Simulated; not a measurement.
# CeSb (Fm-3m): electron–phonon coupling and resistivity, part 2 of 4

Each step names its level of theory.

So far. Step 2 (Relaxing cell and atoms): The largest force is now zero by symmetry and the largest stress component 6.2e-4 GPa, small enough for phonons. The relaxed cell has a = 6.406 Å (conventional setting).

**3. Phonons by linear response: q 2×2×2, k 4×4×4**

Level of this step: DFT PBEsol, scalar-relativistic, plane waves, PAW, the trivalent lanthanide norm-conserving with 4f in the core.

Before any scattering is computed, the phonons show whether the structure is a minimum.

Input file input.yaml:

```yaml
crystal:
  lattice:
    - [0.0, 3.2028476298, 3.2028476298]
    - [3.2028476298, 0.0, 3.2028476298]
    - [3.2028476298, 3.2028476298, 0.0]
  atoms:
    - { symbol: Ce, position: [0.0, 0.0, 0.0] }
    - { symbol: Sb, position: [0.5, 0.5, 0.5] }
kpoints:
  mp_grid: { grid: [4, 4, 4] }
hamiltonian:
  xc: pbesol
  pseudopotentials:
    kind: paw
    paw: { Ce: "pseudopotentials/pbe/nc/lanthanide_3plus/Ce.nc.paw" }
scf:
  occupations: { method: methfessel_paxton, width: 0.2 }
output:
  eigenvalues: true
phonons:
  method: dfpt
  qmesh: [2, 2, 2]
  temperatures: { t_max: 1000, t_step: 50 }
  qpath:
    path:
      - [[0.0, 0.0, 0.0], [0.5, 0.0, 0.5], [0.625, 0.25, 0.625]]
      - [[0.375, 0.375, 0.75], [0.0, 0.0, 0.0], [0.5, 0.5, 0.5], [0.5, 0.25, 0.75], [0.5, 0.0, 0.5]]
    npoints: 10
```

Run with:

```bash
dft run input.yaml --threads 4 --pin off --max-ram 10240MiB --backend cpu --events-out ev --progress --plain --runs-dir out
```

Numbers of over 12 decimals in the logs are rounded to 6 here.

What it wrote:

```text
[...]
Crystal: 2 atoms, lattice volume = 65.711 Å³
Basis set: ecut = 653.07327 eV, 2445 PW (Γ), exchange–correlation on 80×80×80 points (8 copies of the dense FFT grid, shifted against one another)
Bands: 17, of which v1, the nominal top of the filled ones, is band 13 counted from 1 (12 counted from 0)
Symmetry: 48 space group operations
k-points: 8 of 64
[...]
SCF iter   1: F=—  HF=-7381.398662 eV  |F-HF|=—  |Δ(HF+E_count)|=         —  Δρ=3.13e-2  dr2=1.14e0  ethr=3.10e-3  ⟨swp⟩=5.4  Hψ=683  notcnv=0
[...]
SCF iter  11: F=-7381.028031 eV  HF=-7381.028031 eV  |F-HF|=1.82e-12  |Δ(HF+E_count)|=  5.46e-12  S|Δr|=    0.00e0  Δρ=4.92e-9  dr2=2.79e-14  ethr=1.00e-12  ⟨swp⟩=5.8  Hψ=598  notcnv=0
SCF 1 converged in 11 iterations: F = -7381.028031 eV  dr2 = 2.79e-14
[...]
SCF iter   7: F=-7381.028031 eV  HF=-7381.028031 eV  |F-HF|=1.18e-11  |Δ(HF+E_count)|=  2.73e-12  S|Δr|=    0.00e0  Δρ=1.25e-7  dr2=8.24e-12  ethr=1.00e-12  ⟨swp⟩=2.1  Hψ=246  notcnv=0
SCF 2 converged in 7 iterations: F = -7381.028031 eV  dr2 = 8.24e-12
phonons: the bands overlap, so this run is a metal and interpolates without the dipole-dipole term. If the crystal is really an insulator or semiconductor, its LO-TO splitting is missing
NSCF: frozen V_eff on 8 k-points
[...]
DFPT response loops at q = (0, 0, 0) (fractional): preconditioner auto → Kerker (q_TF=auto, 2.338 Å⁻¹) (partly filled bands, converged f_vac=0.000); β = 1.00, the filter's whole step (`scf.mixing.beta` (0.50) is not read by the response loops under this deck's `scf.mixing.preconditioner`; to damp them name `kerker` or `kerker_dos`, under which they read `scf.mixing.beta`, and type it under 1.00, their step now; both keys bind the ground state too); Broyden in place of MSR1
[...]
SCF converged after 11 iterations
Stability not checked: this state was not tested for a lower state beside it, because cold or Methfessel-Paxton smearing, or corrected tetrahedra, fill the levels in a way that the test cannot read (fill_not_monotonic; see scf.lower_state_search)
Free energy (F): -7381.028031 eV
[...]
Internal energy: -7381.030825 eV  (E = F + TS)
E sigma→0 (E₀):  -7381.028729 eV
Entropy (-TS):   0.002794 eV (1.397 meV/atom)
Fermi energy:    9.960840 eV
Step filling:    the computed levels leave a gap of 0.2570 eV = 1.3 smearing widths at the electron count; against every level under it full and every level over it empty, smearing changes F+E_penalty+E_count by +3.686 meV and its σ→0 estimate by +2.987 meV
[...]
--- Band table (eV; the first three rows and the last of 8) ---
  k-point 0: bands = [... 9 lower, 0.7678, 10.7923, 10.7923, 10.7923, 11.0255, 11.0255, 11.0255, 11.7376]
  k-point 1: bands = [... 9 lower, 1.3921, 8.0423, 8.9311, 8.9311, 11.8529, 11.8529, 11.8682, 14.6184]
  k-point 2: bands = [... 9 lower, 2.1854, 6.4542, 8.1603, 8.1603, 13.0583, 13.0583, 13.5351, 13.6450]
  k-point 7: bands = [... 9 lower, 1.7307, 8.0836, 8.3581, 8.3581, 12.4092, 12.4092, 13.5168, 13.8702]
--- Phonons (Γ-DFPT): 2 representative perturbations + reference (Σ response iterations 6) ---
  ASR residual: 4.572e-5 → 0.000e0 eV/Å²; symmetrization residual: 2.627e-5 eV/Å²
  ASR residual per site (eV/Å²): 4.11e-5 4.57e-5
  Γ frequencies (cm⁻¹): 0.00 0.00 0.00 93.40 93.40 93.40
--- Phonons (arbitrary-q DFPT): 3 irreducible q on the 2×2×2 mesh ---
  q = [0.0000, 0.0000, 0.0000] (star 1, of the zone-centre solve; hermiticity 2.51e-5, symmetrization 2.99e-11): 0.00 0.00 0.00 93.40 93.40 93.40
  q = [0.0000, 0.0000, -0.5000] (star 4, 2 solved perturbations on 24 of 64 k-point pairs; hermiticity 4.73e-13, symmetrization 6.29e-12): 97.98 97.98 114.30 114.30 130.79 140.02
  q = [0.0000, -0.5000, -0.5000] (star 3, 4 solved perturbations in 62 linear systems a pass and spin channel, the states on 18 of 64 k-point pairs; hermiticity 1.83e-5, symmetrization 1.57e-12): 55.94 55.94 69.31 97.66 97.66 140.96
  sum rule: each row above includes the acoustic sum rule's correction from the zone centre's row sums; it moved no ω² by more than (0.32 cm⁻¹)²
  mesh force constants: q→R imaginary residual 3.06e-17; ASR residual 4.572e-5 → 0.000e0 eV/Å²; symmetrization residual 5.329e-15 eV/Å²
  interpolated dispersion: 62 rows × 6 modes
  density of states and harmonic sums: on the 18×18×18 q-mesh, interpolated from the force constants of a 2×2×2 supercell (no non-analytic term)
  largest difference from the sums on the solved wave vectors: F 6.94e-2 eV, S 1.02e-4 and C_V 3.23e-5 eV/K
  zero-point energy: 0.037250 eV/cell   skipped modes (ω ≤ 0): 3   left out of the sums: 8.57e-5 of the cell's modes: C_V's classical limit lies that fraction below 3 k_B per atom; for a crystal, a wire or a layer, F and S can be off by more, and a phonons.interpolated_qmesh denser along its periods is the remedy for the sampling
```

Elapsed: 11 s, on 4 threads of Arm Neoverse V2, shared host; peak memory 0.58 GiB; 39 s of CPU time.

Reading the cycles: dr2 is the Hartree energy of the density residual (eV), the measure of convergence; HF is the Harris–Foulkes estimate of the energy, which meets the free energy F at convergence.

Numbers from this step:

```yaml
zero_point_energy: 0.03725 eV/cell
share_of_imaginary_modes_in_the_plain_interpolation_between_solved_wavevectors: 0
highest_frequency_solved_or_plainly_interpolated: 141 cm⁻¹
debye_temperature_second_moment: 190 K
```

Solved on the 2×2×2 mesh alone; all other wavevectors are interpolated. The phonon branches at the labelled points (cm⁻¹):

| point | branch 1 | branch 2 | branch 3 | branch 4 | branch 5 | branch 6 |
| --- | --- | --- | --- | --- | --- | --- |
| Γ | 0 | 0 | 0 | 93 | 93 | 93 |
| halfway | 61 | 61 | 94 | 106 | 106 | 110 |
| X | 56 | 56 | 69 | 98 | 98 | 141 |
| halfway | 60 | 67 | 73 | 100 | 103 | 140 |
| U | 70 | 80 | 87 | 105 | 114 | 138 |
| jump to K | 70 | 80 | 87 | 105 | 114 | 138 |
| halfway | 74 | 82 | 100 | 107 | 115 | 117 |
| Γ | 0 | 0 | 0 | 93 | 93 | 93 |
| halfway | 71 | 71 | 94 | 103 | 103 | 118 |
| L | 98 | 98 | 114 | 114 | 131 | 140 |
| halfway | 85 | 88 | 106 | 109 | 128 | 133 |
| W | 78 | 78 | 85 | 98 | 129 | 129 |
| halfway | 67 | 70 | 75 | 99 | 110 | 139 |
| X | 56 | 56 | 69 | 98 | 98 | 141 |

The phonon branches as a text plot (rows in cm⁻¹):

```
    138 |         **********                   ******       *****
    132 |        *          *                 * **** *******
    126 |                    **              * *    *****  *
    120 |       *          *****            *               *
    115 |                **  ****             *******        *
    109 |      *        *  **** **         * **      ***      *
    103 |   *** ****   ****    *  **      ***          **      *
     97 | ******    ***    *    ******  ***     ****    *********
     91 |**  ** *                *   ****   * **    ***
     85 |        *       *******                      ******
     79 |         **     ** *  **          * *         *******
     73 |   *       *  **  *    ****        *               ***
     68 |            *** **                                  ****
     62 |      *****   **        *        **                  **
     56 |    **     ***           **                           **
     50 |  *                      ***
     44 |   *                             *
     38 |                           *    *
     32 |  *                        *    *
     26 | *                          *
     21 |                            *  *
     15 | *                             *
      9 |
      3 |*                            **
         Γ           X  U|K            Γ         L        W     X
```

Lowest modes at the softest wavevector of the mesh. The modes at q = (0.500, 0.500, 0.000) (shares of kinetic energy by element, %):

| mode | frequency (cm⁻¹) | Ce % | Sb % |
| --- | --- | --- | --- |
| 1 | 55.9 | 69 | 31 |
| 2 | 55.9 | 69 | 31 |
| 3 | 69.3 | 50 | 50 |
| 4 | 97.7 | 31 | 69 |
| 5 | 97.7 | 31 | 69 |
| 6 | 141.0 | 50 | 50 |

Displacements in mode 1 (55.9 cm⁻¹), the largest set to 1, in the home cell:
```
Ce1  0.00  1.00  0.00
Sb2  0.00 -0.72  0.00
```

Displacements in mode 6 (141.0 cm⁻¹), the largest set to 1, in the home cell:
```
Ce1  0.00  0.00  0.94
Sb2  0.00  0.00 -1.00
```

Among the solved wavevectors the lowest mode, translations apart, is 55.9 cm⁻¹, so these are real on this k mesh.

**4. Coupling and resistivity: q 2×2×2, k 4×4×4, scattering 8×8×8**

The cheapest meshes give a first estimate and the cost of a run.

input.yaml, as its differences from that of step 3:

```diff
@@ -28 +28,6 @@
     npoints: 10
+  electrical_resistivity:
+    mesh: [8, 8, 8]
+    temperatures: [20.0, 50.0, 77.0, 100.0, 150.0, 200.0, 300.0, 400.0, 600.0, 800.0]
+  superconductivity: { mesh: [8, 8, 8], eliashberg_equations: false }
+  electron_occupations: "off"
```

What it wrote:

```text
[...]
Crystal: 2 atoms, lattice volume = 65.711 Å³
Basis set: ecut = 653.07327 eV, 2445 PW (Γ), exchange–correlation on 80×80×80 points (8 copies of the dense FFT grid, shifted against one another)
Bands: 17, of which v1, the nominal top of the filled ones, is band 13 counted from 1 (12 counted from 0)
Symmetry: 48 space group operations
k-points: 8 of 64
[...]
SCF iter   1: F=—  HF=-7381.398662 eV  |F-HF|=—  |Δ(HF+E_count)|=         —  Δρ=3.13e-2  dr2=1.14e0  ethr=3.10e-3  ⟨swp⟩=5.4  Hψ=683  notcnv=0
[...]
SCF iter  11: F=-7381.028031 eV  HF=-7381.028031 eV  |F-HF|=1.82e-12  |Δ(HF+E_count)|=  5.46e-12  S|Δr|=    0.00e0  Δρ=4.92e-9  dr2=2.79e-14  ethr=1.00e-12  ⟨swp⟩=5.8  Hψ=598  notcnv=0
SCF 1 converged in 11 iterations: F = -7381.028031 eV  dr2 = 2.79e-14
[...]
SCF iter   7: F=-7381.028031 eV  HF=-7381.028031 eV  |F-HF|=1.18e-11  |Δ(HF+E_count)|=  2.73e-12  S|Δr|=    0.00e0  Δρ=1.25e-7  dr2=8.24e-12  ethr=1.00e-12  ⟨swp⟩=2.1  Hψ=246  notcnv=0
SCF 2 converged in 7 iterations: F = -7381.028031 eV  dr2 = 8.24e-12
[...]
SCF iter   1: F=—  HF=-7381.398662 eV  |F-HF|=—  |Δ(HF+E_count)|=         —  Δρ=3.13e-2  dr2=1.14e0  ethr=3.10e-3  ⟨swp⟩=5.4  Hψ=683  notcnv=0
[...]
SCF iter  11: F=-7381.028031 eV  HF=-7381.028031 eV  |F-HF|=1.82e-12  |Δ(HF+E_count)|=  5.46e-12  S|Δr|=    0.00e0  Δρ=4.92e-9  dr2=2.65e-14  ethr=1.00e-12  ⟨swp⟩=3.0  Hψ=368  notcnv=0
SCF 3 converged in 11 iterations: F = -7381.028031 eV  dr2 = 2.65e-14
[...]
SCF converged after 11 iterations
[...]
Free energy (F): -7381.028031 eV
[...]
Internal energy: -7381.030825 eV  (E = F + TS)
E sigma→0 (E₀):  -7381.028729 eV
Entropy (-TS):   0.002794 eV (1.397 meV/atom)
Fermi energy:    9.960840 eV
[...]
--- Band table (eV; the first three rows and the last of 8) ---
  k-point 0: bands = [... 9 lower, 0.7678, 10.7923, 10.7923, 10.7923, 11.0255, 11.0255, 11.0255, 11.7376]
  k-point 1: bands = [... 9 lower, 1.3921, 8.0423, 8.9311, 8.9311, 11.8529, 11.8529, 11.8682, 14.6184]
  k-point 2: bands = [... 9 lower, 2.1854, 6.4542, 8.1603, 8.1603, 13.0583, 13.0583, 13.5351, 13.6450]
  k-point 7: bands = [... 9 lower, 1.7307, 8.0836, 8.3581, 8.3581, 12.4092, 12.4092, 13.5168, 13.8702]
[...]
ASR residual: 2.702e-6 → 0.000e0 eV/Å²; symmetrization residual: 2.485e-7 eV/Å²
  ASR residual per site (eV/Å²): 2.70e-6 2.02e-6
  Γ frequencies (cm⁻¹): 0.00 0.00 0.00 93.40 93.40 93.40
--- Phonons (arbitrary-q DFPT): 3 irreducible q on the 2×2×2 mesh ---
[...]
interpolated dispersion: 62 rows × 6 modes
[...]
--- Electrical resistivity: potentials and phonons of a 2×2×2 supercell ---
  scattering by harmonic phonons alone, with no dipole-dipole term; scattering by other electrons, impurities, surfaces and spin disorder is left out, and so is spin–orbit coupling
  the resistivity is that of a variational response, whose dependence on the energy is improved iteratively
  at the Fermi level of each mesh (of a tensor a third of its trace):
           mesh   spin    states/(eV spin)  plasma energy (eV)         λ      λ_tr    ħω_log (meV)
          8×8×8                     0.1642              2.0723    0.1706    0.1788          12.366
          4×4×4                     0.3423              1.6903    0.2921    0.3250          12.433
  resistivity on the deck's mesh, µΩ·cm:
     T (K)       trace/3  mesh converged            xx            yy            zz    lowest order   relaxation time
     20.00     7.5945e-2              no     7.5945e-2     7.5945e-2     7.5945e-2       1.6443e-1         7.7900e-2
     50.00      3.5817e0              no      3.5817e0      3.5817e0      3.5818e0        4.3210e0          3.4453e0
     77.00      9.0365e0              no      9.0365e0      9.0365e0      9.0365e0        9.5985e0          8.6176e0
    100.00      1.3570e1              no      1.3570e1      1.3570e1      1.3570e1        1.3989e1          1.2926e1
    150.00      2.2723e1              no      2.2723e1      2.2723e1      2.2723e1        2.3062e1          2.1647e1
    200.00      3.1328e1              no      3.1328e1      3.1328e1      3.1328e1        3.1733e1          2.9853e1
    300.00      4.7671e1              no      4.7671e1      4.7671e1      4.7672e1        4.8405e1          4.5437e1
    400.00      6.3269e1              no      6.3269e1      6.3269e1      6.3269e1        6.4563e1          6.0280e1
    600.00      9.3221e1              no      9.3221e1      9.3221e1      9.3221e1        9.6570e1          8.8666e1
    800.00      1.2318e2              no      1.2318e2      1.2318e2      1.2318e2        1.2958e2          1.1681e2
  mean free path at 20 K (of a tensor a third of its trace): 12835 nm by what each carries, 9451 by the Fermi surface alone
  Hall coefficient in a weak field at 20 K (a third of the trace): 6.124e-10 m³/C (how far it moves between the two finest meshes is not known); by each state's relaxation time: 4.254e-10 m³/C; by a constant relaxation time: -2.619e-10 m³/C
[...]
the resistivity times a path that all electrons share, by the Fermi surface of the deck's mesh alone (a third of the trace): 7.178e-15 Ω·m²
  not converged in the mesh (λ; λ_tr; the resistivity at 20 K by 116.72 %; the resistivity at 50 K by 158.16 %; the resistivity at 77 K by 159.78 %; the resistivity at 100 K by 149.94 %; the resistivity at 150 K by 124.10 %; the resistivity at 200 K by 100.23 %; the resistivity at 300 K by 68.51 %; the resistivity at 400 K by 52.15 %; the resistivity at 600 K by 38.50 %; the resistivity at 800 K by 31.51 %): between  [...]
  vibrations of 8 cells: unjudged by the run; compare a larger repeat
  the changes of the potential over all sites missed a rigid shift's by 0.00 % (the site terms' by 0.01 %)
  between the force constants' wavevectors the phonons are obtained by Fourier interpolation alone: phonons.electron_occupations is off
--- Superconductivity: potentials and phonons of a 2×2×2 supercell ---
  pairing by harmonic phonons, in the closed forms alone; spin fluctuations are left out, and so is spin–orbit coupling
           mesh         λ    ħω_log (meV)  μ* declared at (meV)
          8×8×8    0.1706          12.366               12.638
          4×4×4    0.2921          12.433               12.790
  λ by the species' shares of the modes' patterns: Ce 0.0717, Sb 0.0989
  transition temperature on the deck's mesh (K), isotropic and anisotropic, restricted to the Fermi surface (FSR) and over the full bandwidth (FBW), and the last with the density of states resolved in a narrower window:
        μ*   McMillan   Allen–Dynes      iso. FSR      iso. FBW    aniso. FSR    aniso. FBW  narrow window
      0.08      0.000         0.000             -             -             -             -              -
      0.10      0.000         0.000             -             -             -             -              -
      0.12      0.000         0.000             -             -             -             -              -
      0.13      0.000         0.000             -             -             -             -              -
      0.14      0.000         0.000             -             -             -             -              -
      0.16          -             -             -             -             -             -              -
      0.20          -             -             -             -             -             -              -
  not judged without the Eliashberg equations: between neighbouring meshes, the two finest first, λ moves by 71.25 %
  vibrations of 8 cells: unjudged by the run; compare a larger repeat
[...]
```

The job ended after 22 s (4 threads; peak memory 0.92 GiB; 78 s of CPU time).

Numbers from this step:

* resistivity at 300 K: 47.67 μΩ cm
* coupling constant λ: 0.1706
* density of states at the Fermi level: 0.1642 states/eV a spin and cell
* log mean phonon energy ħω_log: 12.37 meV
* transport coupling constant λ_tr: 0.1788, 0.1788, 0.1788 (xx, yy, zz)
* Drude plasma energy: 2.072, 2.072, 2.072 eV (xx, yy, zz)
* resistivity times mean free path: 71.78, 71.78, 71.78 × 10⁻¹⁶ Ω m² (xx, yy, zz)
* second-moment phonon energy ħω₂: 12.64 meV
* coupling λ by branch: 0.00709, 0.00785, 0.0191, 0.0543, 0.0475, 0.0348 (branches by rank of frequency)

Some points of the scattering mesh along the symmetry lines, up to three branches each (those of largest λ), at most 39 rows; the frequencies are those of the scattering step, which can differ from the solved and plainly interpolated ones; single rows converge slowly. Mode couplings:

| q1 | q2 | q3 | branch | ħω (meV) | λ_q | half width (meV) |
| --- | --- | --- | --- | --- | --- | --- |
| 0.25 | 0 | 0.25 | 3 | 11.67 | 0.254 | 0.0179 |
| 0.25 | 0 | 0.25 | 4 | 13.12 | 0.104 | 0.00921 |
| 0.25 | 0 | 0.25 | 5 | 13.12 | 0.104 | 0.00921 |
| 0.5 | 0 | 0.5 | 3 | 8.59 | 0.0991 | 0.00378 |
| 0.5 | 0 | 0.5 | 4 | 12.11 | 0.158 | 0.012 |
| 0.5 | 0 | 0.5 | 5 | 12.11 | 0.158 | 0.012 |
| 0.375 | 0.375 | 0.75 | 3 | 10.83 | 0.0131 | 7.93e-4 |
| 0.375 | 0.375 | 0.75 | 4 | 13.03 | 0.103 | 0.00903 |
| 0.375 | 0.375 | 0.75 | 5 | 14.15 | 0.0121 | 0.00125 |
| 0.125 | 0.125 | 0.25 | 4 | 11.95 | 0.0729 | 0.00537 |
| 0.125 | 0.125 | 0.25 | 5 | 13.15 | 0.104 | 0.00926 |
| 0.125 | 0.125 | 0.25 | 6 | 13.28 | 0.408 | 0.0371 |
| 0.25 | 0.25 | 0.25 | 4 | 12.76 | 0.022 | 0.00185 |
| 0.25 | 0.25 | 0.25 | 5 | 12.76 | 0.022 | 0.00185 |
| 0.25 | 0.25 | 0.25 | 6 | 14.65 | 0.133 | 0.0147 |
| 0.5 | 0.5 | 0.5 | 3 | 14.17 | 1.14e-6 | 1.18e-7 |
| 0.5 | 0.5 | 0.5 | 4 | 14.17 | 1.14e-6 | 1.18e-7 |
| 0.5 | 0.5 | 0.5 | 6 | 17.36 | 1.38e-6 | 2.14e-7 |
| 0.5 | 0.25 | 0.75 | 1 | 9.73 | 0.0192 | 9.41e-4 |
| 0.5 | 0.25 | 0.75 | 2 | 9.73 | 0.0192 | 9.41e-4 |
| 0.5 | 0.25 | 0.75 | 4 | 12.2 | 0.0113 | 8.69e-4 |
| 0.5 | 0 | 0.5 | 3 | 8.59 | 0.0991 | 0.00378 |
| 0.5 | 0 | 0.5 | 4 | 12.11 | 0.158 | 0.012 |
| 0.5 | 0 | 0.5 | 5 | 12.11 | 0.158 | 0.012 |

By its own test the run is not converged in the mesh. λ = 0.171 and 47.7 μΩ cm at 300 K. The run's own test puts 69 % between its two finest meshes on the component of the resistivity at 300 K that moves most, so it is not converged. By the run's own test λ moves by 71 % between its two finest scattering meshes.

(Part 2 of 4 ends here.)

[Logs are printed without paths, hosts, clocks, repeated set-up lines and the standing remarks that a program may print on its own settings, such as how far it seeks lower states.]

[Hosts, paths, dates, database ids (printed as entryN), source tags and the programs' standing remarks are cut or masked in the printed files.]
